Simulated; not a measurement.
# Effective band structure of Y3Al8Pd (Pd on 11 % of the Al sites, one arrangement), part 3 of 3

Wanted: the spectral function A(k,E) of Y3Al8Pd (Pd on 11 % of the Al sites, one arrangement) along the parent's path. Spin–orbit coupling is left out of the bands unless a step names it.

DFT, LDA, plane-wave PAW, default files, scalar-relativistic.

So far: The starting structure; Relaxing the atoms; Effective bands.

The structure was built from a prototype and need not be the compound's stable phase.

## Step 3: Effective bands (continued)

The intensity has structure finer than the step of the table below, so its rows give means over 1 eV, whole bins alone (the curve runs from -23.6 to 1.43 eV). Peaks (eV: height): Y L-beta2 -1.1: 100.0; Al K-beta -21.7: 14.6, -1.3: 99.9; Al K-beta, E along x -21.7: 14.9, -1.2: 101; Al K-beta, E along y -21.7: 14.0, -1.4: 98.2; Al K-beta, E along z -21.7: 14.9, -1.4: 102.

Shapes are the site's partial DOS without matrix elements, which overweights lines from ligand s bands. Table of intensity by emission energy less the core level's binding energy, zero at the Fermi level; means over each step; values in % of the unpolarised maximum:

| emission energy less the core level's binding energy (eV) | Y L-beta2 | Al K-beta | Al K-beta, E along x | Al K-beta, E along y | Al K-beta, E along z | Al L2,3 | Pd L-beta2 |
| --- | --- | --- | --- | --- | --- | --- | --- |
| -23 | 0.390 | 0.704 | 0.716 | 0.680 | 0.716 | 0.00335 | 0.529 |
| -22 | 0.588 | 8.15 | 8.31 | 7.84 | 8.30 | 4.56 | 0.667 |
| -21 | 0.552 | 3.10 | 3.18 | 2.96 | 3.17 | 0.420 | 0.692 |
| -20 | 0.473 | 0.429 | 0.436 | 0.414 | 0.436 | 0.00240 | 0.674 |
| -19 | 0.495 | 0.238 | 0.241 | 0.232 | 0.240 | 0.00184 | 0.718 |
| -18 | 0.549 | 0.197 | 0.198 | 0.194 | 0.198 | 0.00186 | 0.800 |
| -17 | 0.625 | 0.194 | 0.194 | 0.192 | 0.194 | 0.00208 | 0.911 |
| -16 | 0.722 | 0.208 | 0.209 | 0.207 | 0.209 | 0.00244 | 1.05 |
| -15 | 0.848 | 0.237 | 0.237 | 0.236 | 0.237 | 0.00297 | 1.24 |
| -14 | 1.01 | 0.281 | 0.280 | 0.281 | 0.280 | 0.00374 | 1.48 |
| -13 | 1.24 | 0.347 | 0.345 | 0.348 | 0.346 | 0.00494 | 1.80 |
| -12 | 1.55 | 0.449 | 0.446 | 0.453 | 0.447 | 0.00694 | 2.24 |
| -11 | 2.03 | 0.623 | 0.618 | 0.632 | 0.618 | 0.0108 | 2.88 |
| -10 | 2.81 | 0.993 | 0.980 | 1.02 | 0.980 | 0.0217 | 3.84 |
| -9 | 4.33 | 2.84 | 2.78 | 2.97 | 2.78 | 8.44 | 5.40 |
| -8 | 7.94 | 11.6 | 11.2 | 12.3 | 11.3 | 37.1 | 8.17 |
| -7 | 15.7 | 24.4 | 23.8 | 26.0 | 23.5 | 60.6 | 13.4 |
| -6 | 26.0 | 28.3 | 26.9 | 30.5 | 27.3 | 50.0 | 24.2 |
| -5 | 38.6 | 35.5 | 35.6 | 35.3 | 35.5 | 86.6 | 45.1 |
| -4 | 50.1 | 39.6 | 40.8 | 36.6 | 41.3 | 59.9 | 78.0 |
| -3 | 62.1 | 53.2 | 54.8 | 50.0 | 54.8 | 42.6 | 96.4 |
| -2 | 81.7 | 80.4 | 80.7 | 79.7 | 80.6 | 32.1 | 68.3 |
| -1 | 96.9 | 91.0 | 92.4 | 88.5 | 92.0 | 21.1 | 39.3 |
| 0 | 62.6 | 34.7 | 34.5 | 33.5 | 34.6 | 7.47 | 22.2 |

Window up to 3.2 eV. Shell moments, by row:

| element | shell | occupied states an atom | centre of occupied part (eV) | rms width of occupied part (eV) | centre up to the window's top (eV) | rms width up to the window's top (eV) |
| --- | --- | --- | --- | --- | --- | --- |
| Al | 3s | 0.9127 | -5.094 | 2.769 | -3.461 | 3.853 |
| Al | 3p | 2.068 | -3.486 | 3.824 | -1.973 | 4.035 |
| Pd | 5s | 0.06326 | -4.905 | 2.789 | -4.672 | 3.004 |
| Pd | 5p* | 0.1243 | -2.466 | 2.352 | 0.8514 | 2.511 |
| Pd | 4d | 9.278 | -3.134 | 1.279 | -2.926 | 1.584 |
| Y | 5s | 0.4234 | -5.777 | 2.663 | -2.727 | 4.546 |
| Y | 4p | 5.791 | -21.7 | 0.082 | -21.7 | 0.082 |
| Y | 5p* | 0.2613 | -3.232 | 2.209 | -0.2407 | 3.106 |
| Y | 4d | 2.752 | -2.337 | 1.958 | -0.3092 | 2.651 |

Broadened DOS, unweighted empty DOS against E, zero at the Fermi level; read off at these points:

| E (eV) | broadened DOS, unweighted empty DOS (states/eV/cell) |
| --- | --- |
| -0.93 | 7.8e-5 |
| -0.72 | 0.00344 |
| -0.62 | 0.0167 |
| -0.42 | 0.215 |
| -0.23 | 1.28 |
| -0.12 | 2.38 |
| -0.03 | 3.76 |
| 0.07 | 5.19 |
| 0.28 | 7.23 |
| 0.38 | 7.77 |
| 0.57 | 8.26 |
| 0.78 | 7.96 |
| 0.88 | 7.60 |
| 1.07 | 7.46 |
| 1.27 | 9.07 |
| 1.38 | 10.3 |
| 1.57 | 12.3 |
| 1.77 | 13.3 |
| 1.88 | 13.2 |
| 2.08 | 12.6 |
| 2.27 | 12.4 |
| 2.38 | 12.6 |
| 2.58 | 13.7 |

Recipe: projected DOS times atomic cross section and asymmetry factor (unpolarised light, 54.7° from the beam), occupied states only, Fermi edge at 20 K, a Lorentzian width of 0.05 eV growing by 0 eV per eV of binding energy, and a resolution of 0.3 eV. Curves are cut 10 eV under the photon energy, above any shell that the free atom's threshold puts out of reach, or at the lower edge of the window: 11.2 eV at 21.2 eV, 23.6 eV at 150 eV, 23.6 eV at 1486.7 eV, 23.6 eV at 2150 eV and 23.6 eV at 5414.7 eV. A star in tables and legends marks shells that hold the states left over by the projection (0.6 % of the filled ones), a stand-in for orbitals that the files don't project on. Matrix elements of the solid and inelastic losses aren't modelled, nor non-dipole terms, which matter above 3 keV.

Share of each shell in the spectrum's area (%), by photon energy:

| shell | 21.2 eV | 150 eV | 1486.7 eV | 2150 eV | 5414.7 eV |
| --- | --- | --- | --- | --- | --- |
| Al 3s | 1.8 | 9.8 | 4.4 | 4.4 | 4.8 |
| Al 3p | 1.8 | 14.5 | 1.1 | 0.8 | 0.4 |
| Pd 4d | 40.4 | 16.5 | 26.4 | 22.1 | 12.6 |
| Y 4p | 0.0 | 42.9 | 61.9 | 67.6 | 79.0 |
| Y 4d | 55.8 | 15.7 | 5.7 | 4.3 | 2.0 |

Cross sections used, in Mb an electron:

| shell | 21.2 eV | 150 eV | 1486.7 eV | 2150 eV | 5414.7 eV |
| --- | --- | --- | --- | --- | --- |
| Al 3s | 0.15 | 0.028 | 3.5e-4 | 1.4e-4 | 1.3e-5 |
| Al 3p | 0.070 | 0.018 | 4.0e-5 | 1.2e-5 | 4.4e-7 |
| Pd 4d | 2.7 | 0.037 | 0.0016 | 5.6e-4 | 2.7e-5 |
| Y 4p | - | 0.051 | 0.0021 | 9.2e-4 | 8.9e-5 |
| Y 4d | 4.2 | 0.040 | 4.0e-4 | 1.2e-4 | 4.7e-6 |

The largest force component on a free atom is 0.007 eV/Å, so the atoms are at rest for these settings too. At the Fermi level the DOS is 10.06 states/eV a cell, and on the broadened curves Y 4d holds 43 % of the total there.

## Step 4: Other settings

This step: DFT, LDA, plane-wave PAW, default files, scalar-relativistic; changed: scf.algorithm = "direct_min", basis.ecutrho_ratio = 6, kpoints.mp_grid.shift = [0.5, 0.5, 0.5].

Some settings are changed to see whether the read-outs move.

Contents of input.yaml:

```yaml
crystal:
  lattice:
    - [-4.21852674, 4.21852674, 4.21852674]
    - [-4.21852674, -4.21852674, -4.21852674]
    - [0.0, -8.43705348, 4.21852674]
  atoms:
    - { symbol: "Y", position: [0.1702350089, 0.8354255119, 0.661764918] }
    - { symbol: "Y", position: [0.3343218909, 0.6629186022, 0.3390337351] }
    - { symbol: "Y", position: [0.6656642976, 0.3261863204, 0.665441746] }
    - { symbol: "Y", position: [0.4975553228, 0.4932233233, 0.0030610495] }
    - { symbol: "Y", position: [0.8337727014, 0.1680736862, 0.3316991384] }
    - { symbol: "Y", position: [-0.0016587613, 0.0110047715, -0.0013674813] }
    - { symbol: Al, position: [0.0702613922, 0.448762466, 0.8574367761] }
    - { symbol: Al, position: [0.2495748986, 0.2490866229, 0.5032139941] }
    - { symbol: Al, position: [0.5811743086, 0.9068279173, 0.8369367507] }
    - { symbol: Al, position: [0.4125687266, 0.0709058559, 0.1599193758] }
    - { symbol: Al, position: [0.7507185982, 0.748070252, 0.5110300276] }
    - { symbol: Al, position: [0.9352748215, 0.5876907976, 0.1321828038] }
    - { symbol: Al, position: [0.0034036427, 0.4958104015, 0.5061984464] }
    - { symbol: Al, position: [0.1740753747, 0.3340466868, 0.1716157985] }
    - { symbol: Al, position: [0.4979524507, 0.0010801864, 0.4951833744] }
    - { symbol: Al, position: [0.3356112112, 0.1533299028, 0.8388840185] }
    - { symbol: Al, position: [0.6534464, 0.8353196702, 0.1571692774] }
    - { symbol: Pd, position: [0.8254744638, 0.6729954601, 0.8273477399] }
    - { symbol: Al, position: [0.4347816391, 0.5905608804, 0.6735350197] }
    - { symbol: Al, position: [0.5899247603, 0.4230589164, 0.332713628] }
    - { symbol: Al, position: [0.9071935112, 0.0638454246, 0.6709118733] }
    - { symbol: Al, position: [0.7447872156, 0.2530838963, -0.0038540317] }
    - { symbol: Al, position: [0.0755241251, 0.9090443692, 0.329973855] }
    - { symbol: Pd, position: [0.2583619994, 0.7596480781, -3.18332e-05] }
kpoints:
  mp_grid: { grid: [4, 4, 4], shift: [0.5, 0.5, 0.5] }
scf:
  occupations: { method: fermi_dirac, width: 0.05 }
  n_extra_bands: 25
  algorithm: direct_min
hamiltonian:
  xc: lda
  pseudopotentials: { kind: paw }
output:
  forces: true
  stress: true
  eigenstates:
    kpoints:
      - [0.0, 0.0, 0.0]
      - [0.25, -0.25, -0.5]
      - [0.5, -0.5, 0.0]
      - [0.25, 0.25, 0.0]
      - [0.0, 0.25, 0.25]
      - [0.0, -0.5, -0.5]
      # [... 7 more points ...]
      - [0.5, 0.25, 0.125]
      - [0.25, -0.25, 0.25]
    e_range: [-9.0, 4.0]
    unfold: { supercell_matrix: [[-1, 1, 1], [-1, -1, -1], [0, -2, 1]] }
basis:
  ecutrho_ratio: 6
```

Launch:

```sh
dft run input.yaml --threads 8 --pin off --max-ram 12288MiB --backend cpu --events-out ev --progress --plain --runs-dir out
```

Numbers of over 12 decimals in the logs are rounded to 6 here.

Log:

```text
[...]
Crystal: 24 atoms, lattice volume = 450.437 Å³
Basis set: ecut = 420 eV, 8807 PW (Γ)
Bands: 100, of which v1, the nominal top of the filled ones, is band 75 counted from 1 (74 counted from 0)
Symmetry: 1 space group operations
[...]
k-points: 32 of 64 (time reversal used)
[...]
SCF iter   1: F=—  HF=-44381.039902 eV  |F-HF|=—  |Δ(HF+E_count)|=         —  Δρ=5.46e-3  dr2=9.84e-2  ethr=1.77e-3  ⟨swp⟩=15.6  Hψ=17623  notcnv=0
[...]
SCF iter   3: F=—  HF=-44381.016836 eV  |F-HF|=—  |Δ(HF+E_count)|=   1.14e-2  Δρ=4.99e-4  dr2=4.19e-3  ethr=2.14e-6  ⟨swp⟩=4.0  Hψ=12781  notcnv=0  defer=1
eigensolver tolerance schedule calibrated: the retry pair's looser diagonalisation under-reported the residual by θ = 0.23 (0.21/decade); ethr = c·dr2/N_el runs at the constant in force after the calibration composes with the one it found (an armed cap, an earlier calibration), c = 2.3e-2
SCF iter   4: F=—  HF=-44381.016212 eV  |F-HF|=—  |Δ(HF+E_count)|=   6.24e-4  Δρ=2.10e-4  dr2=7.08e-4  ethr=6.50e-7  ⟨swp⟩=3.3  Hψ=6912  notcnv=0  defer=1
[...]
SCF iter   8: F=-44381.016098 eV  HF=-44381.016098 eV  |F-HF|=6.22e-9  |Δ(HF+E_count)|=   1.69e-7  Δρ=6.90e-7  dr2=6.86e-9  ethr=1.54e-10  ⟨swp⟩=3.0  Hψ=6306  notcnv=0
SCF 1 converged in 8 iterations: F = -44381.016098 eV  dr2 = 6.86e-9
  Residual-converged pass: ⟨swp⟩=3.0  Hψ=6945  notcnv=0  max |occ|·‖R‖ = 5.7e-6 eV (tolerance 6.7e-6 eV)  dr2=1.08e-8  dr2_onsite=1.70e-10  max |Δocc| = 1.1e-9
[...]
SCF converged after 8 iterations
Stability not checked: this state was not tested for a lower state beside it, because a direct minimisation reached the state, and no test of it is asked (direct_minimisation; see scf.lower_state_search)
Free energy (F): -44381.016098 eV
[...]
Internal energy: -44380.942009 eV  (E = F + TS)
E sigma→0 (E₀):  -44380.979053 eV
Entropy (-TS):   -0.074089 eV (-3.087 meV/atom)
Fermi energy:    9.568889 eV
[...]
--- Forces (eV/Å), atoms counted from 1 ---
  atom   1  Y     -0.00230974     0.00481616    -0.02032364
  atom   2  Y      0.00234225    -0.02333717     0.01970861
  atom   3  Y      0.00093952    -0.00654328    -0.00348750
  atom   4  Y      0.01897015    -0.00170995    -0.00259573
  atom   5  Y      0.00927149    -0.01462020    -0.00972252
  atom   6  Y     -0.02222294     0.02599532     0.00222442
  atom   7  Al    -0.00456583    -0.00395577     0.01125368
  atom   8  Al    -0.00143506     0.00235136    -0.01001780
  atom   9  Al     0.00328098     0.00864892    -0.00550864
  atom  10  Al    -0.00502989     0.00725656     0.00306910
  atom  11  Al     0.00336455    -0.01476165    -0.01171447
  atom  12  Al    -0.00888522    -0.00090857     0.01766074
  atom  13  Al    -0.00261637     0.01430210     0.01227194
  atom  14  Al    -0.00820130    -0.01435674    -0.00790274
  atom  15  Al     0.00094202     0.00698313    -0.01220597
  atom  16  Al     0.00742382    -0.01069252     0.00580040
  atom  17  Al     0.00804902    -0.00964724     0.00032888
  atom  18  Pd    -0.00801007     0.01482437     0.02581851
  atom  19  Al     0.00038409     0.01849229    -0.00181985
  atom  20  Al     0.01294819    -0.00471065     0.00430251
  atom  21  Al     0.00433326     0.00300933    -0.00196531
  atom  22  Al    -0.00182937    -0.00547082    -0.00926625
  atom  23  Al    -0.00092017    -0.00157949     0.00530316
  atom  24  Pd    -0.00625712     0.00570307    -0.01122975
  max |Σ_I F_I| component: 8.85e-5 eV/Å
--- Stress (GPa, compression-positive) ---
       -2.159002       0.112423      -0.015426
        0.112423      -2.020100       0.207828
       -0.015426       0.207828      -2.346424
  P = ⅓ Tr σ = -2.1752 GPa (-21.752 kbar)
--- Band table (eV; the first three rows and the last of 32) ---
  k-point 0: bands = [... 71 lower, 9.1214, 9.1920, 9.3784, 9.4550, 9.6004, 9.6352, 9.9640, 10.4052, ... 21 higher]
  k-point 1: bands = [... 71 lower, 9.2771, 9.3664, 9.4709, 9.5449, 9.7275, 9.8607, 10.0938, 10.2484, ... 21 higher]
  k-point 2: bands = [... 71 lower, 9.3108, 9.3996, 9.4888, 9.5505, 9.6764, 9.8515, 10.0997, 10.2164, ... 21 higher]
  k-point 31: bands = [... 71 lower, 8.8313, 9.0023, 9.3401, 9.6551, 9.7382, 9.8494, 9.9449, 10.3551, ... 21 higher]
```

It took 97 s on 8 threads of AMD EPYC 7B13 (Zen 3), shared host; peak memory 4.1 GiB; 13 min of CPU time.

This step gave:

```
free energy             : -44381.0161 eV
energy at zero smearing : -44380.9791 eV
smearing term TS        : 0.07409 eV
Fermi energy            : 9.569 eV
pressure                : -2.175 GPa
```

A(k,E), total over k along the path and E. Zero: Fermi level.

Ten even steps from '_' (0.01 eV⁻¹) to '@' (3.58 eV⁻¹), each cell a mean:
```
....++**++==..::....++::__::==##++__::++
++--**::::##__--++--++__....__##**....::
%%@@%%--++::..--%%::::__::____--%%::__++
..--::--..::--++..**::________..::____..
__..........==..__..________::....____..
__::..----------__--________..::..____--
........----..::..==::________....____--
%%----::..::==++%%..==::..::..::--..++..
****@@::....----**....%%----++++@@--++..
--::::==..::..::--==..--@@##**==::@@....
::::..::..--..==::------..==::--....--..
----::====--==----==++====------::==++==
----::------====--======**--==::::**==--
::..__..==::==::::::++::..::::____..::==
__::____--==::..____..==++--..____++::--
________--::__________::====..____====--
______--..____________--..::--____..--..
____--::::____________..____------____::
____----__--__________________----______
____..______________--__________..______
____________--__________________________
__--__________--__--____________________
```
Columns: k along the path (Å⁻¹) from 0 to 5.63 (not evenly spaced); rows upwards: E (eV) from -8.7 to 3.47.

Peaks of A(k,E) at the labelled points: for each region the eleven nearest the zero at most, each over 6 % of that point's highest, and the highest may be left out; weight and spread sum the levels within three half widths or 0.3 eV, so near peaks share levels. Peaks of the spectral function, the first 40 of 43 rows:

| point | weight on | E (eV) | A (1/eV) | weight near the peak | rms spread of levels (eV) |
| --- | --- | --- | --- | --- | --- |
| Γ | total | -2.04 | 1.268 | 0.413 | 0.115 |
| Γ | total | -1.74 | 1.579 | 0.696 | 0.16 |
| Γ | total | -1.32 | 2.087 | 0.821 | 0.149 |
| Γ | total | -0.92 | 4.552 | 2.27 | 0.124 |
| Γ | total | -0.74 | 3.614 | 2.483 | 0.165 |
| Γ | total | 0.32 | 0.345 | 0.141 | 0.165 |
| Γ | total | 0.62 | 0.334 | 0.122 | 0.133 |
| Γ | total | 1.18 | 0.505 | 0.242 | 0.136 |
| Γ | total | 1.38 | 0.585 | 0.184 | 0.1 |
| Γ | total | 1.96 | 2.24 | 1.207 | 0.147 |
| Γ | total | 2.28 | 5.112 | 1.899 | 0.064 |
| X | total | -2.94 | 1.19 | 0.587 | 0.141 |
| X | total | -2.4 | 0.527 | 0.206 | 0.157 |
| X | total | -1.88 | 0.729 | 0.215 | 0.121 |
| X | total | -1.22 | 5.272 | 2.282 | 0.102 |
| X | total | -0.56 | 1.013 | 0.455 | 0.136 |
| X | total | -0.36 | 0.899 | 0.392 | 0.112 |
| X | total | 0.64 | 1.45 | 0.475 | 0.079 |
| X | total | 1.54 | 1.213 | 0.573 | 0.111 |
| X | total | 1.76 | 1.551 | 0.749 | 0.166 |
| X | total | 2.26 | 4.846 | 2.497 | 0.14 |
| X | total | 2.42 | 4.35 | 2.382 | 0.124 |
| M | total | -2.04 | 0.568 | 0.175 | 0.116 |
| M | total | -1.76 | 0.48 | 0.214 | 0.169 |
| M | total | -1.32 | 0.547 | 0.261 | 0.172 |
| M | total | -1.04 | 0.516 | 0.228 | 0.152 |
| M | total | -0.48 | 0.663 | 0.275 | 0.164 |
| M | total | 0 | 2.61 | 0.976 | 0.097 |
| M | total | 0.32 | 1.987 | 0.84 | 0.144 |
| M | total | 1.06 | 0.529 | 0.142 | 0.057 |
| M | total | 1.38 | 0.364 | 0.092 | 0.102 |
| M | total | 1.98 | 1.784 | 1.326 | 0.11 |
| M | total | 2.18 | 3.36 | 1.696 | 0.152 |
| R | total | -5.28 | 2.227 | 0.745 | 0.078 |
| R | total | -4.98 | 1.426 | 1.113 | 0.15 |
| R | total | -4.68 | 3.166 | 1.505 | 0.138 |
| R | total | -3.58 | 3.23 | 1.714 | 0.124 |
| R | total | -2.94 | 1.925 | 0.935 | 0.137 |
| R | total | -2.28 | 0.722 | 0.135 | 0.06 |
| R | total | -1.74 | 6.074 | 2.57 | 0.074 |

The free energy moves by 1.7 meV an atom against the base run.

## Step 5: Results

| Item | Value |
| --- | --- |
| least gap of the main run, on its meshes and path | under 0.05 eV or none |
| weight of the stored levels near the edges (6 eV each way at most) held by levels of under half a state | 76 %, in 33.5 levels a point |
| strongest listed peak within 13 eV of the zero, at 1486.7 eV | 3.0 eV binding, mostly Pd 4d |
| strongest listed peak within 13 eV of the zero, at 21.2 eV | 3.0 eV binding, mostly Pd 4d |
| Pd 4d centre of the filled part | -3.13 eV (9.3 states an atom) |

In Y3Al8Pd (Pd on 11 % of the Al sites, one arrangement), 2 % of the unfolded weight of the stored levels near the edges (6 eV each way at most) lies in levels of weight 0.8 or more, which follow one band of the small cell, and 76 % in levels under 0.5 (counting the strongest levels, 40 or so a point); close or degenerate levels can share a band's weight without a visible splitting, and the cell has no clear gap on its mesh. At 21.2 eV the valence spectrum has its highest listed peaks within 10.8 eV at 1.1 eV (Y 4d), 3.0 eV (Pd 4d), 3.3 eV (Pd 4d) and 4.7 eV (Y 4d). At 1486.7 eV the valence spectrum has its highest listed peaks within 13 eV at 3.0 eV (Pd 4d), 3.3 eV (Pd 4d) and 4.7 eV (Pd 4d), and the deeper Y 4p line at 21.7 eV is higher still (without the spin–orbit splitting that a measurement shows). The shell named is the one with most of the intensity, cross sections included, not always the one with most states there. Spin–orbit coupling is left out, which matters for the heavy atoms here. Point labels of the unfolded spectra are those of the small cell's ideal zone; band tables of other cells use their own zones, and a strained cell shifts the points a little. In an ordered cell, fractional weights come from the new period, which folds the small cell's bands onto each other and mixes them.

[Logs are printed without paths, hosts, clocks, repeated set-up lines and the standing remarks that a program may print on its own settings, such as how far it seeks lower states.]

[Hosts, paths, dates, database ids (printed as entryN), source tags and the programs' standing remarks are cut or masked in the printed files.]

[Maps of the electrostatic potential energy from the program leave out the sawtooth potential of an applied field or a dipole correction, so their vacuum need not be flat; work functions include it.]
